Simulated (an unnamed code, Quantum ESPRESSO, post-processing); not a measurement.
# Screening and band shifts of 1T-PdS2, 1 layer, part 5 of 5

Wanted: polarisability and gap of 1T-PdS2, 1 layer against a perpendicular field.

Quantum ESPRESSO 7.5; plane-wave DFT, LDA, GBRV ultrasoft pseudopotentials; geometry and cross-check by the unnamed code with PAW datasets.

So far. Step 13 (Bands along a path: field -0.2 V/Å): Upper empty bands that drop with the field can be states of the vacuum, held by the sawtooth; they depend on the cell's width. Step 13 (Bands along a path: field -0.2 V/Å): Along this path the valence top lies at Γ and the conduction bottom between Γ and M.

### 14. Density by pp.x

plot_num = 0 writes the valence density.

The input, f0.rho.in:

```
&inputpp
  prefix = 'f0'
  outdir = './out'
  filplot = 'f0.rho.dat'
  plot_num = 0
/
```

Launch:

```sh
OMP_NUM_THREADS=1 mpirun -n 4 pp.x -in f0.rho.in > f0.rho.out
```

Numbers of over 12 decimals in the logs are rounded to 6 here.

The program printed:

```text
[banner, memory and clock lines left out]
Program POST-PROC v.7.5 starts

          URL

     ./out/f0.save/

     IMPORTANT: XC functional enforced from input :
     Exchange-correlation= PZ
                           (   1   1   0   0   0   0   0)
     Any further DFT definition will be discarded
     Please, verify this is what you really want

     negative rho (up, down):  8.237E-02 0.000E+00

     Adding external electric field

     Computed dipole along edir(3) :
        Dipole                0.0000 Ry au,          0.0000 Debye
        Dipole field          0.0000 Ry au,

        Potential amp.       -0.0000 Ry
        Total length         34.7920 bohr

     Calling punch_plot, plot_num =   0
     Writing data to file  f0.rho.dat
     Message from routine chdens:
     namelist plot not found or invalid, exiting
```

Numbers from this step:

```
electrons by integration : 28.00 e
```

Mean over planes. Valence density, planar mean against z:

z (Å), valence density, planar mean (e/Å³) and a bar:
```
      5.0       0.00 
      5.5       0.00 
      6.0       0.00 
      6.5       0.01 
      7.0       0.03 #
      7.5       0.15 ###
      8.0       0.32 #######
      8.5       0.41 ##########
      9.0       0.72 #################
      9.5       1.30 ##############################
     10.0       1.04 ########################
     10.5       0.47 ###########
     11.0       0.35 ########
     11.5       0.22 #####
     12.0       0.06 #
     12.5       0.01 
     13.0       0.00 
     13.5       0.00 
     14.0       0.00
```

Valence density in the ca plane at fractional y = 0.000, with atoms of Pd within 0.2 Å of it. It is the smooth field of the valence electrons, not physical close to the nuclei.

Ten steps, logarithmic in the rise over the least value, from '0' (0.00 × 1e0 e/Å³) to '9' (8.20 × 1e0 e/Å³), each cell a mean:
```
00000000000000000001247999632100000000000000
00000000000000000001235787432100000000000000
00000000000000000012233444332210000000000000
00000000000000000012333223333210000000000000
00000000000000000012333222333210000000000000
00000000000000000012333333333210000000000000
00000000000000000011234565432100000000000000
00000000000000000001236998532100000000000000
00000000000000000001248939731100000000000000
```
Columns run along c (16.0 Å, from fractional 0.05 to 0.88 of the cell), rows up along a (3.6 Å). Atoms in or near the plane, at fractional coordinates: Pd at (0.50, 0.00).

The density integrates to 28.000 electrons, as the 28 of the input ask.

### 15. Valence density

The input, f2.rho.in:

```
&inputpp
  prefix = 'f2'
  outdir = './out'
  filplot = 'f2.rho.dat'
  plot_num = 0
/
```

Launch:

```sh
OMP_NUM_THREADS=1 mpirun -n 4 pp.x -in f2.rho.in > f2.rho.out
```

### 16. Charge moved by a field of 0.2 V/Å

Read from the output:

```
largest charge moved across a plane : 0.001112 e/Å²
dipole step                         : -0.9041 eV
```

The planar mean by z:

```tsv
z (Å)	planar mean (e/Å³)
2	1.4e-8
3	1.4e-7
4	1.4e-6
5	1.3e-5
6	1.1e-4
7	5.4e-4
8	3.3e-4
9	1.9e-5
10	1.3e-5
11	-2.7e-4
12	-6.3e-4
13	-1.4e-4
14	-1.6e-5
15	-1.5e-6
16	-1.3e-7
17	-1.1e-8
```

Running integral, electrons below z against z:

z (Å), running integral, electrons below z (e/Å²) and a bar:
```
        3    0.00000 
        4    0.00000 
        5    0.00001 
        6    0.00006 ##
        7    0.00037 ##########
        8    0.00093 #########################
        9    0.00111 ##############################
       10    0.00110 ##############################
       11    0.00095 ##########################
       12    0.00039 ###########
       13    0.00006 ##
       14    0.00001 
       15    0.00000 
       16    0.00000
```

### 17. Polarisability from the dipole between 0 and 0.1 V/A

Numbers from this step:

| Property | Result |
| --- | --- |
| change of slope in the vacuum | 0.10000 eV/Å |
| polarisability a cell | 3.930 Å³ |
| sheet polarisability 4πα/A | 4.520 Å |

Change of the potential energy, second field less first against z:

```tsv
z (Å)	change of the potential energy, second field less first (eV)
0	-0.366
1	-0.632
2	-0.532
3	-0.432
4	-0.332
5	-0.232
6	-0.134
7	-0.0482
8	-0.00640
9	8.1e-5
10	-8.3e-6
11	0.00427
12	0.0376
13	0.119
14	0.216
15	0.316
16	0.416
17	0.516
18	0.616
19	-0.0427
```

### 18. Dipole against field

Dipole along the normal, dipole moment against applied field:

```tsv
applied field (V/Å)	dipole along the normal, dipole moment (e·Å)
-0.200	-0.0546
0.000	0
0.100	0.0273
0.200	0.0546
```

### 19. The same in the unnamed code: field 0.1 V/Å

As a check, the same structure is run in the unnamed code.

Level of this step: plane-wave DFT, PBE, unnamed-code PAW (unnamed code).

The input, input.yaml:

```yaml
crystal:
  lattice:
    - [3.552280676, 0.0, 0.0]
    - [-1.776140338, 3.0763653068, 0.0]
    - [0.0, 0.0, 19.1782632225]
  atoms:
    - { symbol: S, position: [0.6666666667, 0.3333333333, 0.4353025172] }
    - { symbol: Pd, position: [0.0, 0.0, 0.4999999633] }
    - { symbol: S, position: [0.3333333333, 0.6666666667, 0.5646975195] }
kpoints:
  mp_grid: { grid: [12, 12, 1] }
hamiltonian:
  xc: pbe
scf:
  occupations: { method: fermi_dirac, width: 0.054 }
  convergence: { dr2_threshold: 1.0e-09 }
efield:
  axis: 3
  dipole_correction: true
  ramp_position: 0.97
  ramp_width: 0.04
  amplitude: 0.1
output:
  write_potential: true
  write_density: true
  volumetric_format: npy
```

Launch:

```sh
dft run input.yaml --threads 4 --pin off --max-ram 8192MiB --backend cpu --events-out ev --progress --plain --runs-dir out
```

The program printed:

```text
[...]
Crystal: 3 atoms, lattice volume = 209.582 Å³
Basis set: ecut = 420 eV, 4043 PW (Γ)
Bands: 19, of which v1, the nominal top of the filled ones, is band 15 counted from 1 (14 counted from 0)
Symmetry: 6 space group operations
k-points: 19 of 144 (time reversal used)
[...]
SCF iter   1: F=—  HF=-8783.032920 eV  |F-HF|=—  |Δ(HF+E_count)|=         —  Δρ=1.06e-1  dr2=3.46e1  ethr=3.10e-3  p=0.027 e·Å  D=2.34e-2 V/Å  ΔV_dip=-0.45 eV  dr2_dipole=9.00e-8  V_vac-E_F(+/−)=4.13/2.82 eV  ⟨swp⟩=8.2  Hψ=2295  notcnv=0
[...]
SCF iter  13: F=-8777.512383 eV  HF=-8777.512383 eV  |F-HF|=1.11e-10  |Δ(HF+E_count)|=  2.44e-10  Δρ=2.18e-7  dr2=1.45e-10  ethr=3.33e-12  p=0.027 e·Å  D=2.35e-2 V/Å  ΔV_dip=-0.45 eV  dr2_dipole=1.94e-11  V_vac-E_F(+/−)=6.31/5.00 eV  ⟨swp⟩=5.4  Hψ=1370  notcnv=0
SCF 1 converged in 13 iterations: F = -8777.512383 eV  dr2 = 1.45e-10
[...]
WARN: The output density's exchange-correlation potential varies sharply where the density is thin. Do not read a vacuum level from v_tot or v_xc, or from such a field of the output density. On a cell that repeats whose density bears no net charge and no dipole along the vacuum's axis use v_es (v_loc + v_h of the components); under efield.dipole_correction with no amplitude use v_es + v_field, which holds any externa [...]
SCF converged after 13 iterations
Free energy (F): -8777.512383 eV
[...]
Internal energy: -8777.512381 eV  (E = F + TS)
E sigma→0 (E₀):  -8777.512382 eV
Entropy (-TS):   -0.000002 eV (-0.001 meV/atom)
Fermi energy:    -1.655703 eV
Dipole field:    D = 0.023456 V/Å  (p = 0.027167 e·Å, saw-weighted, corrected)
Work function:   not extracted (applied field tilts the vacuum); planar V_es + V_field profile in the machine report
[...]
--- Band table (eV; the first three rows and the last of 19) ---
  k-point 0: bands = [... 11 lower, -3.1998, -2.8256, -2.3090, -2.3090, 0.2615, 0.2615, 3.2072, 3.7080]
  k-point 1: bands = [... 11 lower, -3.3812, -2.7059, -2.3856, -2.3163, -0.0958, 0.1752, 3.3481, 3.8530]
  k-point 2: bands = [... 11 lower, -3.7929, -2.5843, -2.4360, -2.4064, -0.7890, 0.0151, 3.7048, 4.1907]
  k-point 18: bands = [... 11 lower, -4.8687, -4.3305, -3.3346, -3.3274, -0.7174, -0.7146, 5.4877, 6.6869]
```

Elapsed: 3.2 s, on 4 threads; peak memory 0.42 GiB.

Numbers from this step:

```
free energy             : -8777.5124 eV
Fermi energy            : -1.656 eV
gap by band count       : 1.254 eV
dipole along the normal : 0.02717 e·Å
```

At 0.1 V/Å the unnamed code's dipole is 0.0272 e Å against 0.0273 from pw.x, under another functional.

### 20. The same in the unnamed code: field -0.1 V/Å

input.yaml, as its differences from the input of step 19:

```diff
@@ -21,3 +21,3 @@
   ramp_width: 0.04
-  amplitude: 0.1
+  amplitude: -0.1
 output:
```

The program printed:

```text
[...]
Crystal: 3 atoms, lattice volume = 209.582 Å³
Basis set: ecut = 420 eV, 4043 PW (Γ)
Bands: 19, of which v1, the nominal top of the filled ones, is band 15 counted from 1 (14 counted from 0)
Symmetry: 6 space group operations
k-points: 19 of 144 (time reversal used)
[...]
--- Band table (eV; the first three rows and the last of 19) ---
  k-point 0: bands = [... 11 lower, -3.2292, -2.8549, -2.3383, -2.3383, 0.2321, 0.2321, 3.1839, 3.6788]
  k-point 1: bands = [... 11 lower, -3.4105, -2.7353, -2.4150, -2.3457, -0.1252, 0.1458, 3.3256, 3.8237]
  k-point 2: bands = [... 11 lower, -3.8223, -2.6137, -2.4654, -2.4357, -0.8183, -0.0143, 3.6830, 4.1624]
  k-point 18: bands = [... 11 lower, -4.8980, -4.3598, -3.3639, -3.3567, -0.7468, -0.7440, 5.4583, 6.6575]
[key lines of the parts left out:]
SCF converged after 13 iterations
Free energy (F): -8777.512384 eV
Fermi energy:    -1.685060 eV
Dipole field:    D = -0.023458 V/Å  (p = -0.027169 e·Å, saw-weighted, corrected)
```

The job ended after 2.9 s (4 threads; peak memory 0.43 GiB; 11 s of CPU time).

This step gave:

| Quantity | Value |
| --- | --- |
| Fermi energy | -1.685 eV |
| dipole along the normal | -0.02717 e·Å |

### 21. Dipole against field, the unnamed code

Table of dipole along the normal, dipole moment by applied field:

```tsv
applied field (V/Å)	dipole along the normal, dipole moment (e·Å)
-0.1000	-0.0272
0.0000	-4.4e-6
0.1000	0.0272
```

### 22. Self-consistent run, with diagonalization = rmm-davidson, mixing_mode = TF, mixing_beta = 0.5 and electron_maxstep = 60

A sensitivity test on the input.

Level of this step: plane-wave DFT, LDA, GBRV ultrasoft pseudopotentials (Quantum ESPRESSO 7.5).

The input, f1.w0.in:

```
&control
  prefix = 'f1.w0'
  outdir = './out'
  pseudo_dir = './pseudo'
  calculation = 'scf'
  tprnfor = .true.
  tefield = .true.
  dipfield = .true.
/
&system
  ibrav = 0
  nat = 3
  ntyp = 2
  ecutwfc = 40
  ecutrho = 200
  occupations = 'smearing'
  smearing = 'fd'
  degauss = 0.004
  edir = 3
  emaxpos = 0.97
  eopreg = 0.04
  eamp = 0.00194469
/
&electrons
  conv_thr = 1e-09
  mixing_beta = 0.5
  electron_maxstep = 60
  mixing_mode = 'TF'
  diagonalization = 'rmm-davidson'
/
ATOMIC_SPECIES
  S   32.0600  s_lda_v1.4.uspp.F.UPF
  Pd  106.4200  pd_lda_v1.4.uspp.F.UPF
CELL_PARAMETERS angstrom
  3.55228067598833 0.00000000000000 0.00000000000000
  -1.77614033799416 3.07636530677845 0.00000000000000
  0.00000000000000 0.00000000000000 19.17826322250000
ATOMIC_POSITIONS crystal
  S   0.666666666667 0.333333333333 0.435302517224
  Pd  -0.000000000000 0.000000000000 0.499999963306
  S   0.333333333333 0.666666666667 0.564697519470
K_POINTS automatic
  12 12 1 0 0 0
```

Launch:

```sh
OMP_NUM_THREADS=1 mpirun -n 4 pw.x -nk 4 -in f1.w0.in > f1.w0.out
```

The program printed:

```text
[banner, memory and clock lines left out]
Program PWSCF v.7.5 starts
[citation notice left out]

[...]
bravais-lattice index     =            0
     lattice parameter (alat)  =       6.7128  a.u.
     unit-cell volume          =    1414.3310 (a.u.)^3
     number of atoms/cell      =            3
     number of atomic types    =            2
     number of electrons       =        28.00
     number of Kohn-Sham states=           18
     kinetic-energy cutoff     =      40.0000  Ry
     charge density cutoff     =     200.0000  Ry
     scf convergence threshold =      1.0E-09
     mixing beta               =       0.5000
     number of iterations used =            8  TF        mixing
     Exchange-correlation=  SLA  PZ   NOGX NOGC
                           (   1   1   0   0   0   0   0)

[...]
PseudoPot. # 1 for S  read from file:
     ./pseudo/s_lda_v1.4.uspp.F.UPF
     Pseudo is Ultrasoft + core correction, Zval =  6.0
     Generated by new atomic code, or converted to UPF format
     Using radial grid of  907 points,  6 beta functions with:
                l(1) =   0
                l(2) =   0
                l(3) =   1
                l(4) =   1
                l(5) =   2
                l(6) =   2
     Q(r) pseudized with  8 coefficients,  rinner =    1.300   1.300   1.300
                                                       1.300   1.300

     PseudoPot. # 2 for Pd read from file:
     ./pseudo/pd_lda_v1.4.uspp.F.UPF
     Pseudo is Ultrasoft + core correction, Zval = 16.0
     Generated by new atomic code, or converted to UPF format
     Using radial grid of  887 points,  6 beta functions with:
                l(1) =   0
                l(2) =   0
                l(3) =   1
                l(4) =   1
                l(5) =   2
                l(6) =   2
     Q(r) pseudized with  8 coefficients,  rinner =    1.130   1.130   1.130
                                                       1.130   1.130

     atomic species   valence    mass     pseudopotential
     S                 6.00    32.06000     S ( 1.00)
     Pd               16.00   106.42000     Pd( 1.00)

     No symmetry found

[...]
number of k points=    74  Fermi-Dirac smearing, width (Ry)=  0.0040
[...]
Dense  grid:    67327 G-vectors     FFT dimensions: (  32,  32, 180)

     Smooth grid:    48475 G-vectors     FFT dimensions: (  27,  27, 150)

     Initial potential from superposition of free atoms

     starting charge      27.4999, renormalised to      28.0000

     negative rho (up, down):  7.859E-02 0.000E+00

     Adding external electric field

     Computed dipole along edir(3) :
        Dipole               -0.0000 Ry au,         -0.0000 Debye
        Dipole field         -0.0000 Ry au,

        E field amplitude [Ha a.u.]:  1.9447E-03
        Potential amp.        0.1353 Ry
        Total length         34.7920 bohr

     Starting wfcs are   20 randomized atomic wfcs

     Self-consistent Calculation

     iteration #  1     ecut=    40.00 Ry     beta= 0.50
     Davidson diagonalization with overlap
     ethr =  1.00E-02,  avg # of iterations =  5.8

     negative rho (up, down):  7.477E-02 0.000E+00

     Adding external electric field

     Computed dipole along edir(3) :
        Dipole               -0.0000 Ry au,         -0.0000 Debye
        Dipole field         -0.0000 Ry au,

        E field amplitude [Ha a.u.]:  1.9447E-03
        Potential amp.        0.1353 Ry
        Total length         34.7920 bohr

     total energy              =    -246.18042893 Ry
     estimated scf accuracy    <       3.46550598 Ry

     iteration #  2     ecut=    40.00 Ry     beta= 0.50
[...]
negative rho (up, down):  8.164E-02 0.000E+00

[...]
Dipole               -0.0000 Ry au,         -0.0000 Debye
[...]
E field amplitude [Ha a.u.]:  1.9447E-03
[...]
total energy              =    -246.95462342 Ry
     estimated scf accuracy    <       0.47043299 Ry

     iteration #  3     ecut=    40.00 Ry     beta= 0.50
     RMM-DIIS diagonalization
[...]
negative rho (up, down):  8.737E-02 0.000E+00

[...]
Dipole               -0.0000 Ry au,         -0.0000 Debye
[...]
E field amplitude [Ha a.u.]:  1.9447E-03
[...]
total energy              =    -247.00610293 Ry
     estimated scf accuracy    <       0.01859780 Ry

     iteration #  4     ecut=    40.00 Ry     beta= 0.50
     RMM-DIIS diagonalization
[...]
negative rho (up, down):  9.003E-02 0.000E+00

[...]
Dipole               -0.0000 Ry au,         -0.0000 Debye
[...]
E field amplitude [Ha a.u.]:  1.9447E-03
[...]
total energy              =    -247.01329432 Ry
     estimated scf accuracy    <       0.01240405 Ry

     iteration #  5     ecut=    40.00 Ry     beta= 0.50
[...]
negative rho (up, down):  9.017E-02 0.000E+00

[...]
Dipole                0.0000 Ry au,          0.0000 Debye
[...]
E field amplitude [Ha a.u.]:  1.9447E-03
[...]
total energy              =    -247.01475108 Ry
     estimated scf accuracy    <       0.00103840 Ry

     iteration #  6     ecut=    40.00 Ry     beta= 0.50
     RMM-DIIS diagonalization
[...]
negative rho (up, down):  9.100E-02 0.000E+00

[...]
Dipole                0.0000 Ry au,          0.0001 Debye
[...]
E field amplitude [Ha a.u.]:  1.9447E-03
[...]
total energy              =    -247.01479125 Ry
     estimated scf accuracy    <       0.00108817 Ry

[...]
iteration # 39     ecut=    40.00 Ry     beta= 0.50
     RMM-DIIS diagonalization
[...]
negative rho (up, down):  8.236E-02 0.000E+00

[...]
Dipole                0.0516 Ry au,          0.1311 Debye
[...]
E field amplitude [Ha a.u.]:  1.9447E-03
[...]
total energy              =    -247.01438962 Ry
     estimated scf accuracy    <          5.5E-09 Ry

     iteration # 40     ecut=    40.00 Ry     beta= 0.50
[...]
negative rho (up, down):  8.237E-02 0.000E+00

[...]
Dipole                0.0516 Ry au,          0.1311 Debye
[...]
E field amplitude [Ha a.u.]:  1.9447E-03
[...]
total energy              =    -247.01438964 Ry
     estimated scf accuracy    <          2.1E-09 Ry

     iteration # 41     ecut=    40.00 Ry     beta= 0.50
     RMM-DIIS diagonalization
[...]
negative rho (up, down):  8.237E-02 0.000E+00

[...]
Dipole                0.0516 Ry au,          0.1311 Debye
[...]
E field amplitude [Ha a.u.]:  1.9447E-03
[...]
total energy              =    -247.01438964 Ry
     estimated scf accuracy    <          1.0E-09 Ry

     iteration # 42     ecut=    40.00 Ry     beta= 0.50
     RMM-DIIS diagonalization
[...]
negative rho (up, down):  8.237E-02 0.000E+00

[...]
Dipole                0.0516 Ry au,          0.1311 Debye
[...]
E field amplitude [Ha a.u.]:  1.9447E-03
[...]
End of self-consistent calculation

          k = 0.0000 0.0000 0.0000 (  6037 PWs)   bands (ev):

   -53.2262 -53.2262 -53.1402 -16.0201 -14.1670  -7.7186  -7.7186  -7.4539
    -5.5262  -5.5262  -3.4869  -3.1168  -2.5656  -2.5656  -0.0172  -0.0172
     2.9833   3.4578

          k = 0.0000 0.0962 0.0000 (  6047 PWs)   bands (ev):

   -53.2274 -53.2265 -53.1400 -15.9442 -14.1728  -7.7223  -7.6739  -7.3796
    -5.6141  -5.5699  -3.6694  -2.9931  -2.6513  -2.5745  -0.3912  -0.1058
     3.1463   3.6497

[...]
the Fermi energy is    -1.9502 ev

!    total energy              =    -247.01438965 Ry
     estimated scf accuracy    <          3.2E-10 Ry
     smearing contrib. (-TS)   =      -0.00000033 Ry
     internal energy E=F+TS    =    -247.01438932 Ry

     The total energy is F=E-TS. E is the sum of the following terms:
     one-electron contribution =   -1128.43593848 Ry
     hartree contribution      =     567.50377992 Ry
     xc contribution           =     -47.75058284 Ry
     ewald contribution        =     361.66852901 Ry
     electric field correction =      -0.00017693 Ry

     convergence has been achieved in  42 iterations

     negative rho (up, down):  8.237E-02 0.000E+00

     Forces acting on atoms (cartesian axes, Ry/au):

     atom    1 type  1   force =     0.00000000   -0.00000000    0.02352780
     atom    2 type  2   force =     0.00000001    0.00000000    0.00002550
     atom    3 type  1   force =    -0.00000002   -0.00000000   -0.02355330

     Total force =     0.033291     Total SCF correction =     0.000033

[...]
```

Beside the run it was changed from:

```tsv
quantity	this run	unchanged run	difference
dipole along the normal (e·Å)	0.02729	0.02729	0
free energy (eV)	-3360.802	-3360.802	0
SCF iterations	42	10
```

The free energy moves by +0 meV an atom.

This run starts from superposed atoms, the unchanged one from a saved density, so their iteration counts don't compare.

The physical values in this table stay within 0.05 %.

### 23. Worked from the printed numbers

α = Δp/E = (0.02729 − (0.00000)) e Å / 0.1 V/Å = 0.2729 e Å²/V; times e/(4πε₀) = 14.40 V Å this is 3.930 Å³. With A = 10.928 Å², 4πα/A = 4.519 Å.

### 24. Summary of results

| Item | Value |
| --- | --- |
| polarisability along the normal, a cell | 3.93 Å³ |
| sheet polarisability 4πα/A | 4.52 Å |
| dipole without a field | 0 e·Å |
| Kohn-Sham ionisation potential, upper face | 6.54 eV |
| gap along the path at 0 V/Å | 1.18 eV |
| gap along the path at 0.2 V/Å | 1.18 eV |
| gap along the path at -0.2 V/Å | 1.18 eV |

**Reading.** The sheet answers a field with a polarisability of 3.93 Å³ a cell, or 4πα/A = 4.52 Å (LDA, GBRV ultrasoft). In pw.x the dipole follows the field linearly over the range tried. A perfect conductor 4.52 Å thick would screen alike; the outer atoms lie 2.48 Å apart. At 0.1 V/Å the sheet takes 0.452 eV off the potential drop. At 0.2 V/Å the gap along the path is unchanged within 0.01 eV. Quantum ESPRESSO and the unnamed code give 3.930 and 3.912 Å³ for the polarisability (pw.x from 0 and 0.1 V/Å, the unnamed code from ±0.1 V/Å, under PBE), which agree. The ions stay at their zero-field places, so this is the electrons' response alone. Semilocal gaps are too small, and in strong fields empty levels can belong to the vacuum. Spin-orbit coupling is left out; depending on the atoms that carry the levels of interest, it can split and shift them by tens to hundreds of meV.

[Logs are printed without paths, hosts, clocks, repeated set-up lines and the standing remarks that a program may print on its own settings, such as how far it seeks lower states.]

[Hosts, paths, dates, database ids (printed as entryN), source tags and the programs' standing remarks are cut or masked in the printed files.]

[Maps of the electrostatic potential energy from the unnamed code leave out the sawtooth potential of an applied field or a dipole correction, so their vacuum need not be flat; planar profiles and work functions include it.]
